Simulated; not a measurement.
## In3Sb (model cell, started as BiF3 type): a soft mode frozen in

Which phase does In3Sb (model cell, started as BiF3 type) fall into along its unstable mode, and how much energy does it gain?

Method: DFT PBEsol, scalar-relativistic, plane waves, PAW.

The structure was built from a prototype and need not be the compound's stable phase.

**1. The structure**

The structure is cubic, space group Fm-3m (No. 225). Conventional cell: a = 7.473 Å, b = 7.473 Å, c = 7.473 Å, α = 90.00°, β = 90.00°, γ = 90.00°. Nearest to Sb lie 8 In at 3.24 Å. In has 4 Sb at 3.24 Å and 4 In at 3.24 Å nearest. Nearest to In lie 8 In at 3.24 Å. Farther neighbours are not listed.

Coordinates:

```cif
data_structure
_symmetry_space_group_name_H-M 'P 1'
_symmetry_Int_Tables_number 1
_cell_length_a 5.2845
_cell_length_b 5.2845
_cell_length_c 5.2845
_cell_angle_alpha 60.000
_cell_angle_beta 60.000
_cell_angle_gamma 60.000
_cell_volume 104.35
loop_
_atom_site_label
_atom_site_type_symbol
_atom_site_fract_x
_atom_site_fract_y
_atom_site_fract_z
_atom_site_occupancy
Sb1 Sb 0.00000 0.00000 0.00000 1
In2 In 0.25000 0.25000 0.25000 1
In3 In 0.75000 0.75000 0.75000 1
In4 In 0.50000 0.50000 0.50000 1
```

**2. Phonons on a q mesh**

The cell comes from relaxations at this level that are not shown. Stability and thermal properties need the whole zone. Linear response on a 2×2×2 q mesh gives force constants as far as a supercell of that size would.

The input, input.yaml:

```yaml
crystal:
  lattice:
    - [0.0, 3.7366996105, 3.7366996105]
    - [3.7366996105, 0.0, 3.7366996105]
    - [3.7366996105, 3.7366996105, 0.0]
  atoms:
    - { symbol: Sb, position: [0.0, 0.0, 0.0] }
    - { symbol: In, position: [0.25, 0.25, 0.25] }
    - { symbol: In, position: [0.75, 0.75, 0.75] }
    - { symbol: In, position: [0.5, 0.5, 0.5] }
kpoints:
  mp_grid: { grid: [8, 8, 8] }
hamiltonian:
  xc: pbesol
scf:
  occupations: { method: methfessel_paxton, width: 0.15 }
output:
  eigenvalues: true
phonons:
  method: dfpt
  qmesh: [2, 2, 2]
  temperatures: { t_max: 1000, t_step: 50 }
  qpath:
    path:
      - [[0.0, 0.0, 0.0], [0.5, 0.0, 0.5], [0.625, 0.25, 0.625]]
      - [[0.375, 0.375, 0.75], [0.0, 0.0, 0.0], [0.5, 0.5, 0.5], [0.5, 0.25, 0.75], [0.5, 0.0, 0.5]]
    npoints: 10
```

Command:

```sh
> dft run input.yaml --threads 4 --pin off --max-ram 7168MiB --backend cpu --events-out ev --progress --plain --runs-dir out
```

Numbers of over 12 decimals in the logs are rounded to 6 here.

The program printed:

```text
Warning: phonons: the dynamical matrix that this run interpolates holds no multipole term above the dipole-dipole one, and a site of this crystal is no centre of inversion, so its interpolated transverse optical and acoustic branches and sound speeds can stay off near Gamma, and the density of states and the thermodynamics with them. What a run solves at a wave vector of phonons.qpoints, Gamma apart, where the deck admits one, is free of this, and under fd what a larger phonons.supercell samples
Engine: dft, aarch64-unknown-linux-gnu
Pseudopotentials: kind: paw
Pseudopotential: Sb, paw, valence charge 15, recommended cutoff 420 eV (normal), Sb.paw
Pseudopotential: In, paw, valence charge 13, recommended cutoff 420 eV (normal), In.paw
Functional definition: PBEsol
  exchange = pbesol_x
  correlation = pbesol_c
Crystal: 4 atoms, lattice volume = 104.351 Å³
Basis set: ecut = 420 eV, 2085 PW (Γ), exchange–correlation on 72×72×72 points (8 copies of the dense FFT grid, shifted against one another)
Bands: 33, of which v1, the nominal top of the filled ones, is band 27 counted from 1 (26 counted from 0)
Symmetry: 48 space group operations
k-points: 29 of 512
Non-local potential: Sb, projectors of the file, l = 0: 2, l = 1: 2, l = 2: 2, l = 3: 2
Non-local potential: In, projectors of the file, l = 0: 2, l = 1: 2, l = 2: 2, l = 3: 2
PAW form: soft (Blöchl's): semilocal exchange-correlation on the pseudo side does not see the compensation charge
PAW frozen core: Sb, regenerated for the run's functional, and the local potential with it (the file was generated under x = pbe(κ = 0.804, μ = 0.219515), c = pbe(β = 0.066725))
PAW frozen core: In, regenerated for the run's functional, and the local potential with it (the file was generated under x = pbe(κ = 0.804, μ = 0.219515), c = pbe(β = 0.066725))
PAW one-centre angular grid: Sb, 590 points (default); XC on 64 Gauss nodes
PAW one-centre angular grid: In, 590 points (default); XC on 64 Gauss nodes
Initial density: superposition of atomic densities (neutral atoms: chi_scale 0, normalization atom), corrected by the library's trained network
Initial wavefunctions: pseudopotential atomic-orbital guess
Functional: x = pbesol(κ = 0.804, μ = 0.123457), c = pbesol(β = 0.046)
SCF iter   1: F=—  HF=-22984.212715 eV  |F-HF|=—  |Δ(HF+E_count)|=         —  Δρ=2.93e-3  dr2=8.81e-3  ethr=1.77e-3  ⟨swp⟩=9.8  Hψ=9744  notcnv=0  defer=38
automatic band count: the SCF goes on with 39 bands, as 33 were too few: they end inside the smearing window of the response
preconditioner: auto → Kerker (q_TF=auto, 2.445 Å⁻¹)  [metal: Δε(μ)=0.016 eV  Ē_g=16.497 eV  σ=0.150 eV  W_gap=0.09  n_scr=26 (ndim 8)  ℏωp=24.1 eV  f_vac=0.000  D(μ)=2.13/eV (n_scr^D=14)]
SCF iter   2: F=—  HF=-22984.204556 eV  |F-HF|=—  |Δ(HF+E_count)|=   8.16e-3  S|Δr|=    0.00e0  Δρ=1.71e-3  dr2=3.26e-3  ethr=1.63e-5  ⟨swp⟩=2.1  Hψ=1899  notcnv=0  defer=37
SCF iter   3: F=—  HF=-22984.203437 eV  |F-HF|=—  |Δ(HF+E_count)|=   1.12e-3  S|Δr|=    0.00e0  Δρ=7.12e-4  dr2=2.73e-4  ethr=6.05e-6  ⟨swp⟩=2.0  Hψ=1808  notcnv=0  defer=37
SCF iter   4: F=—  HF=-22984.203286 eV  |F-HF|=—  |Δ(HF+E_count)|=   1.51e-4  S|Δr|=    0.00e0  Δρ=1.63e-4  dr2=4.12e-5  ethr=5.06e-7  ⟨swp⟩=2.0  Hψ=1803  notcnv=0  defer=37
SCF iter   5: F=—  HF=-22984.203275 eV  |F-HF|=—  |Δ(HF+E_count)|=   1.04e-5  S|Δr|=    0.00e0  Δρ=9.15e-5  dr2=8.85e-6  ethr=7.64e-8  ⟨swp⟩=2.3  Hψ=1669  notcnv=0  defer=37
SCF iter   6: F=—  HF=-22984.203280 eV  |F-HF|=—  |Δ(HF+E_count)|=   4.96e-6  S|Δr|=    0.00e0  Δρ=1.82e-5  dr2=3.72e-7  ethr=1.64e-8  ⟨swp⟩=2.7  Hψ=1958  notcnv=0  defer=37
SCF iter   7: F=—  HF=-22984.203275 eV  |F-HF|=—  |Δ(HF+E_count)|=   5.73e-6  S|Δr|=    0.00e0  Δρ=2.13e-6  dr2=6.49e-9  ethr=6.89e-10  ⟨swp⟩=2.2  Hψ=1716  notcnv=0  defer=37
SCF iter   8: F=—  HF=-22984.203275 eV  |F-HF|=—  |Δ(HF+E_count)|=   2.14e-9  S|Δr|=    0.00e0  Δρ=2.80e-7  dr2=7.69e-11  ethr=1.20e-11  ⟨swp⟩=2.0  Hψ=1664  notcnv=0  defer=37
SCF iter   9: F=—  HF=-22984.203275 eV  |F-HF|=—  |Δ(HF+E_count)|=  6.18e-11  S|Δr|=    0.00e0  Δρ=1.39e-7  dr2=1.66e-11  ethr=1.00e-12  ⟨swp⟩=12.4  Hψ=6322  notcnv=0
SCF iter  10: F=-22984.203275 eV  HF=-22984.203275 eV  |F-HF|=0.00e0  |Δ(HF+E_count)|=  4.00e-11  S|Δr|=    0.00e0  Δρ=2.43e-8  dr2=6.18e-13  ethr=1.00e-12  ⟨swp⟩=5.3  Hψ=4277  notcnv=0
SCF 1 converged in 10 iterations: F = -22984.203275 eV  dr2 = 6.18e-13
  greatest PAW one-centre occupation: 0.996 electrons in one spin orbital (limit 2), on the Sb atom at site 0 (counted from 0), in its partial waves of l = 2
Initial density: read from a saved state, or passed on in memory by an earlier SCF of this step, an earlier step, the calling program or the single point that the run made first
iter 1 solved again at ethr=3.75e-7 eV; its pass at ethr=3.10e-3 eV (dr2=2.02e-4 eV) is discarded
SCF iter   1: F=—  HF=-22984.203272 eV  |F-HF|=—  |Δ(HF+E_count)|=         —  Δρ=1.43e-6  dr2=1.10e-9  ethr=3.75e-7  ⟨swp⟩=3.0  Hψ=6637  notcnv=0
eigensolver tolerance schedule: the retry pair's looser diagonalisation over-reported the residual by 183488.88 of it (diagonalisation noise at an unbounded share of the residual, at the tolerance the schedule requests for it); recorded, not acted on — ethr = c·dr2/N_el stays at c = 1.0e-1
preconditioner: auto → Kerker (q_TF=auto, 2.445 Å⁻¹)  [metal: Δε(μ)=0.030 eV  Ē_g=14.034 eV  σ=0.150 eV  W_gap=0.17  n_scr=26 (ndim 8)  ℏωp=24.1 eV  f_vac=0.000  D(μ)=2.13/eV (n_scr^D=14)]
SCF iter   2: F=—  HF=-22984.203275 eV  |F-HF|=—  |Δ(HF+E_count)|=   2.65e-6  S|Δr|=    0.00e0  Δρ=8.72e-7  dr2=4.11e-10  ethr=2.04e-12  ⟨swp⟩=4.1  Hψ=2949  notcnv=0
SCF iter   3: F=—  HF=-22984.203275 eV  |F-HF|=—  |Δ(HF+E_count)|=  1.46e-10  S|Δr|=    0.00e0  Δρ=5.40e-7  dr2=1.57e-10  ethr=1.00e-12  ⟨swp⟩=1.2  Hψ=1032  notcnv=0
SCF iter   4: F=—  HF=-22984.203275 eV  |F-HF|=—  |Δ(HF+E_count)|=  5.46e-11  S|Δr|=    0.00e0  Δρ=2.57e-7  dr2=3.60e-11  ethr=1.00e-12  ⟨swp⟩=1.0  Hψ=957  notcnv=0
SCF iter   5: F=—  HF=-22984.203275 eV  |F-HF|=—  |Δ(HF+E_count)|=    0.00e0  S|Δr|=    0.00e0  Δρ=2.09e-7  dr2=2.34e-11  ethr=1.00e-12  ⟨swp⟩=1.0  Hψ=957  notcnv=0
SCF iter   6: F=-22984.203275 eV  HF=-22984.203275 eV  |F-HF|=1.09e-11  |Δ(HF+E_count)|=  7.28e-12  S|Δr|=    0.00e0  Δρ=1.15e-7  dr2=7.44e-12  ethr=1.00e-12  ⟨swp⟩=1.2  Hψ=2077  notcnv=0
SCF 2 converged in 6 iterations: F = -22984.203275 eV  dr2 = 7.44e-12
phonons: the bands overlap, so this run is a metal and interpolates without the dipole-dipole term. If the crystal is really an insulator or semiconductor, its LO-TO splitting is missing
NSCF: frozen V_eff on 29 k-points
WARN: eigensolver did not converge in 2 slots of this pass, the one above among them; of largest residual over every band (k=0): 1 band(s) unlocked (lowest unlocked band 38, counted from 0; max residual 1.03e-5 eV among the unlocked bands, 1.03e-5 eV over every band); of lowest unlocked band (k=0): band 38
NSCF: frozen V_eff on 59 k-points
DFPT response loops at q = (0, 0, 0) (fractional): preconditioner auto → Kerker (q_TF=auto, 2.445 Å⁻¹) (partly filled bands, converged f_vac=0.000); β = 1.00, the filter's whole step (`scf.mixing.beta` (0.50) is not read by the response loops under this deck's `scf.mixing.preconditioner`; to damp them name `kerker` or `kerker_dos`, under which they read `scf.mixing.beta`, and type it under 1.00, their step now; both keys bind the ground state too); Broyden in place of MSR1
NSCF: frozen V_eff on 300 k-points
DFPT response loops at q = (0, 0, -0.5) (fractional): mixed as the last ones told, above
NSCF: frozen V_eff on 190 k-points
DFPT response loops at q = (0, -0.5, -0.5) (fractional): mixed as the last ones told, above
SCF converged after 10 iterations
Stability not checked: this state was not tested for a lower state beside it, because cold or Methfessel-Paxton smearing, or corrected tetrahedra, fill the levels in a way that the test cannot read (fill_not_monotonic; see scf.lower_state_search)
Free energy (F): -22984.203275 eV
Harris-Foulkes:  -22984.203275 eV  (|F-HF|=0.00e0)
Internal energy: -22984.200870 eV  (E = F + TS)
E sigma→0 (E₀):  -22984.202674 eV
Entropy (-TS):   -0.002404 eV (-0.601 meV/atom)
Fermi energy:    10.679058 eV
--- Per-component energies (eV) ---
  E_band       = -213.458529
  E_kinetic    = 932.378086
  E_local      = -4650.664315  (includes V_loc(G=0)·N_el)
  E_nonlocal   = 1465.745747
  E_hartree    = 1912.670265
  E_xc         = -780.600755
  E_vxc        = -399.007717  (∫ρ·V_xc dr)
  E_paw        = -16742.346329  (= ΣΔE_a)
  E_vpaw       = -1387.250946  (= ΣTr[D̂ρ^β])
  E_aug_tail   = 0.000075  (compensation charges beyond the density's cutoff)
  E_ewald      = -5122.423209
  E_core_change = 1.039565  (= ΣΔE_core)
  E_smearing   = -0.002404  (= −TS)
  E_closure    = 0.000000  (closes the sum)
  Σ components = -22984.203275   (vs F -22984.203275, Δ=0.00e0)
--- Band table (eV; the first three rows and the last of 29) ---
  k-point 0: bands = [... 23 lower, 8.8904, 8.8904, 8.8904, 10.3348, 10.3348, 10.3348, 10.7615, 11.4107, ... 8 higher]
  k-point 1: bands = [... 23 lower, 8.6993, 8.6993, 8.9377, 9.6771, 10.4904, 10.4904, 11.3829, 11.3829, ... 8 higher]
  k-point 2: bands = [... 23 lower, 8.4296, 8.4296, 8.7544, 9.7417, 10.1655, 10.1655, 12.0985, 12.0985, ... 8 higher]
  k-point 28: bands = [... 23 lower, 4.4385, 9.2082, 9.5452, 9.9838, 9.9838, 13.7403, 13.7403, 15.2043, ... 8 higher]
--- Phonons (Γ-DFPT): 3 representative perturbations + reference (Σ response iterations 9) ---
  ASR residual: 5.367e-5 → 0.000e0 eV/Å²; symmetrization residual: 3.998e-5 eV/Å²
  ASR residual per site (eV/Å²): 6.67e-6 6.41e-6 6.41e-6 5.37e-5
  Γ frequencies (cm⁻¹): 0.00 0.00 0.00 57.04 57.04 57.04 62.75 62.75 62.75 86.92 86.92 86.92
--- Phonons (arbitrary-q DFPT): 3 irreducible q on the 2×2×2 mesh ---
  q = [0.0000, 0.0000, 0.0000] (star 1, of the zone-centre solve; hermiticity 4.66e-5, symmetrization 9.12e-12): -0.00 -0.00 0.00 57.04 57.04 57.04 62.75 62.75 62.75 86.92 86.92 86.92
  q = [0.0000, 0.0000, -0.5000] (star 4, 3 solved perturbations on 150 of 512 k-point pairs; hermiticity 2.06e-5, symmetrization 5.41e-6): -33.56 20.32 20.32 34.34 34.34 41.42 76.56 86.18 86.18 92.41 92.97 92.97
  q = [0.0000, -0.5000, -0.5000] (star 3, 6 solved perturbations in 462 linear systems a pass and spin channel, the states on 95 of 512 k-point pairs; hermiticity 9.75e-5, symmetrization 4.35e-8): -23.13 -20.63 -20.63 46.94 46.94 55.01 61.90 61.90 68.43 80.53 108.47 108.47
  sum rule: each row above includes the acoustic sum rule's correction from the zone centre's row sums; it moved no ω² by more than (0.36 cm⁻¹)²
  mesh force constants: q→R imaginary residual 4.05e-17; ASR residual 5.367e-5 → 0.000e0 eV/Å²; symmetrization residual 1.332e-15 eV/Å²
  interpolated dispersion: 62 rows × 12 modes
  density of states and harmonic sums: on the 14×14×14 q-mesh, interpolated from the force constants of a 2×2×2 supercell (no non-analytic term)
  largest difference from the sums on the solved wave vectors: F 9.78e-2 eV, S 1.09e-4 and C_V 1.20e-5 eV/K
  zero-point energy: 0.040268 eV/cell   skipped modes (ω ≤ 0): 183, of them read as no rigid motion or as one in doubt: 180 (1.874e0 modes/cell left out, lowest -33.56 cm⁻¹)   left out of the sums: 1.56e-1 of the cell's modes: C_V's classical limit lies that fraction below 3 k_B per atom; for a crystal, a wire or a layer, F and S can be off by more, and a phonons.interpolated_qmesh denser along its periods is the remedy for the sampling
```

The job ended after 1.8 min (4 threads of Arm Neoverse V2, shared host; peak memory 1.7 GiB).

In the SCF lines HF is the Harris–Foulkes energy and dr2 the Hartree energy of the density residual, in eV; the loop may stop once dr2 is under the threshold and the program's other checks hold. Hψ counts applications of the Hamiltonian.

Numbers from this step:

| Quantity | Value |
| --- | --- |
| volume per atom | 26.09 Å³ |
| gap on the k-mesh | 0 eV |
| sum-rule residual before enforcement | 5.37e-5 eV/Å² |
| lowest frequency on the path | -33.56 cm⁻¹ |
| point group | m-3m |
| highest frequency on the path or at a solved wavevector | 108.5 cm⁻¹ |
| highest optical mode at the zone centre (no LO-TO term) | 86.92 cm⁻¹ |
| lowest optical zone-centre mode | 57.04 cm⁻¹ |
| lowest mode on the q mesh (acoustic modes at Γ apart) | -33.56 cm⁻¹ |

Frequencies (cm⁻¹) solved at each irreducible wavevector; negative means imaginary. Frequencies by wavevector, by row:

| q in reciprocal lattice units | star | mode 1 | mode 2 | mode 3 | mode 4 | mode 10 | mode 11 | mode 12 |
| --- | --- | --- | --- | --- | --- | --- | --- | --- |
| 0 0 0 | 1 | 0 | 0 | 0 | 57 | 86.9 | 86.9 | 86.9 |
| 0 0 -0.5 | 4 | -33.6 | 20.3 | 20.3 | 34.3 | 92.4 | 93 | 93 |
| 0 -0.5 -0.5 | 3 | -23.1 | -20.6 | -20.6 | 46.9 | 80.5 | 108.5 | 108.5 |

Interpolated from a 2×2×2 q mesh. The phonon branches at the labelled points (cm⁻¹):

```
    point  branch 1  branch 2  branch 3  branch 4  branch 9  branch 10  branch 11  branch 12
        Γ         0         0         0        57        63         87         87         87
  halfway        18        18        28        28        79         86         95         95
        X       -23       -21       -21        47        68         80        108        108
  halfway       -21       -20       -17        41        77         84        106        108
        U       -19       -15       -15        35        86         89        101        106
jump to K       -19       -15       -15        35        86         89        101        106
  halfway       -22       -13        14        28        78         92         92         95
        Γ         0         0         0        57        63         87         87         87
  halfway       -16        11        11        43        80         88         89         89
        L       -34        20        20        34        86         92         93         93
  halfway       -29       -16         6        40        84         94         98         99
        W       -11       -11        13        30        95         96         96        101
  halfway       -18       -17       -15        40        82         87        105        106
        X       -23       -21       -21        47        68         80        108        108
```

Symmetry leaves 3 wavevectors to solve. The lowest mode among them, the acoustic zeros apart, lies at q = (0, 0, -0.5) and is imaginary, 33.6i cm⁻¹, so the energy falls along it.

**3. The mode frozen in, largest atomic shift 0 Å**

The mode followed lies at q = (0, -0.5, -0.5) with frequency 23.1i cm⁻¹, one of the unstable modes though not the softest. At small amplitude the distorted cell has space group no. 129 by a symmetry search on the positions. The undistorted cell that holds it gives the zero of energy on the same k mesh.

System of this step: In3Sb (model cell, started as BiF3 type). The structure is cubic, space group Fm-3m (No. 225). The conventional cell has a = 7.473 Å, b = 7.473 Å, c = 7.473 Å, α = 90.00°, β = 90.00°, γ = 90.00°. Nearest to Sb lie 8 In at 3.24 Å. In has 4 Sb at 3.24 Å and 4 In at 3.24 Å nearest. Nearest to In lie 8 In at 3.24 Å. Farther neighbours are not listed.

The input, input.yaml:

```yaml
crystal:
  lattice:
    - [0.0, -3.7366996105, -3.7366996105]
    - [0.0, 3.7366996105, -3.7366996105]
    - [7.473399221, 0.0, 0.0]
  atoms:
    - { symbol: Sb, position: [0.5, 0.5, 0.5] }
    - { symbol: Sb, position: [0.0, 0.0, 0.0] }
    - { symbol: In, position: [0.0, 0.5, 0.75] }
    - { symbol: In, position: [0.5, 0.0, 0.25] }
    - { symbol: In, position: [0.0, 0.5, 0.25] }
    - { symbol: In, position: [0.5, 0.0, 0.75] }
    - { symbol: In, position: [0.5, 0.5, 0.0] }
    - { symbol: In, position: [0.0, 0.0, 0.5] }
kpoints:
  mp_grid: { grid: [6, 6, 4] }
hamiltonian:
  xc: pbesol
scf:
  occupations: { method: methfessel_paxton, width: 0.15 }
output:
  forces: true
  stress: true
  eigenvalues: true
```

The program printed:

```text
[...]
Crystal: 8 atoms, lattice volume = 208.701 Å³
Basis set: ecut = 420 eV, 4129 PW (Γ), exchange–correlation on 72×72×100 points (8 copies of the dense FFT grid, shifted against one another)
Bands: 65, of which v1, the nominal top of the filled ones, is band 54 counted from 1 (53 counted from 0)
Symmetry: 32 space group operations
[...]
k-points: 30 of 144
[...]
k-point 0: bands = [... 50 lower, 8.8943, 8.8943, 10.3327, 10.3327, 10.3330, 10.7636, 11.4122, 11.4122, ... 7 higher]
  k-point 1: bands = [... 50 lower, 8.2117, 8.8879, 9.7536, 10.8294, 10.8294, 11.2223, 12.1104, 12.1104, ... 7 higher]
  k-point 2: bands = [... 50 lower, 7.3271, 7.3271, 10.8034, 10.8034, 11.5551, 11.5551, 11.5551, 11.5551, ... 7 higher]
  k-point 29: bands = [... 50 lower, 9.5474, 9.5474, 9.9831, 9.9831, 9.9831, 9.9831, 13.7440, 13.7440, ... 7 higher]
[key lines of the parts left out:]
SCF converged after 7 iterations
Free energy (F): -45968.205480 eV
Fermi energy:    10.724949 eV
P = ⅓ Tr σ = 0.1168 GPa (1.168 kbar)
```

Run time: 5.5 s. Hardware: 4 threads; peak memory 0.77 GiB; 21 s of CPU time.

This step gave:

```yaml
pressure: 0.1168 GPa
energy_from_the_undistorted_cell: 0 meV/atom
```

The run ends at a pressure of 0.12 GPa.

**4. The mode frozen in, largest atomic shift 0.32 Å**

The atoms are moved along the unstable eigenvector, the largest shift by 0.32 Å, with the cell fixed.

input.yaml, the sections that differ from step 3:

```yaml
crystal:
  lattice:
    - [0.0, -3.7366996105, -3.7366996105]
    - [0.0, 3.7366996105, -3.7366996105]
    - [7.473399221, 0.0, 0.0]
  atoms:
    - { symbol: Sb, position: [0.5, 0.5, 0.5428185342] }
    - { symbol: Sb, position: [0.0, 0.0, -0.0428185342] }
    - { symbol: In, position: [0.0, 0.5, 0.75] }
    - { symbol: In, position: [0.5, 0.0, 0.25] }
    - { symbol: In, position: [0.0, 0.5, 0.25] }
    - { symbol: In, position: [0.5, 0.0, 0.75] }
    - { symbol: In, position: [0.5, 0.5, 0.0154798773] }
    - { symbol: In, position: [0.0, 0.0, 0.4845201227] }
# kpoints, hamiltonian, scf, output: as in step 3
```

The program printed:

```text
[...]
Crystal: 8 atoms, lattice volume = 208.701 Å³
Basis set: ecut = 420 eV, 4129 PW (Γ), exchange–correlation on 72×72×100 points (8 copies of the dense FFT grid, shifted against one another)
Bands: 65, of which v1, the nominal top of the filled ones, is band 54 counted from 1 (53 counted from 0)
Symmetry: 16 space group operations
[...]
k-points: 30 of 144
[...]
k-point 0: bands = [... 50 lower, 8.9441, 9.0488, 10.1428, 10.1428, 10.3516, 10.7339, 11.3446, 11.3446, ... 7 higher]
  k-point 1: bands = [... 50 lower, 8.2793, 9.0884, 9.6693, 10.5584, 10.5584, 11.2262, 11.8528, 11.9816, ... 7 higher]
  k-point 2: bands = [... 50 lower, 7.6730, 7.6730, 10.5746, 10.8562, 10.8562, 11.0343, 12.1427, 12.1427, ... 7 higher]
  k-point 29: bands = [... 50 lower, 9.5279, 9.5279, 9.7329, 9.7329, 10.4246, 10.4246, 13.6735, 13.6735, ... 7 higher]
[key lines of the parts left out:]
SCF converged after 8 iterations
Free energy (F): -45968.250824 eV
Fermi energy:    10.655812 eV
P = ⅓ Tr σ = 0.4177 GPa (4.177 kbar)
```

Run time: 6 s. Hardware: 4 threads; peak memory 0.78 GiB.

This step gave:

```yaml
pressure: 0.4177 GPa
energy_from_the_undistorted_cell: -5.872 meV/atom
```

The energy, extrapolated to zero smearing, is -5.87 meV/atom against the undistorted cell.

The run ends at a pressure of 0.42 GPa, with forces up to 0.071 eV/Å.

[end of part 1 of 3]

[Logs are printed without paths, hosts, clocks, repeated set-up lines and the standing remarks that a program may print on its own settings, such as how far it seeks lower states.]

[Hosts, paths, dates, database ids (printed as entryN), source tags and the programs' standing remarks are cut or masked in the printed files.]
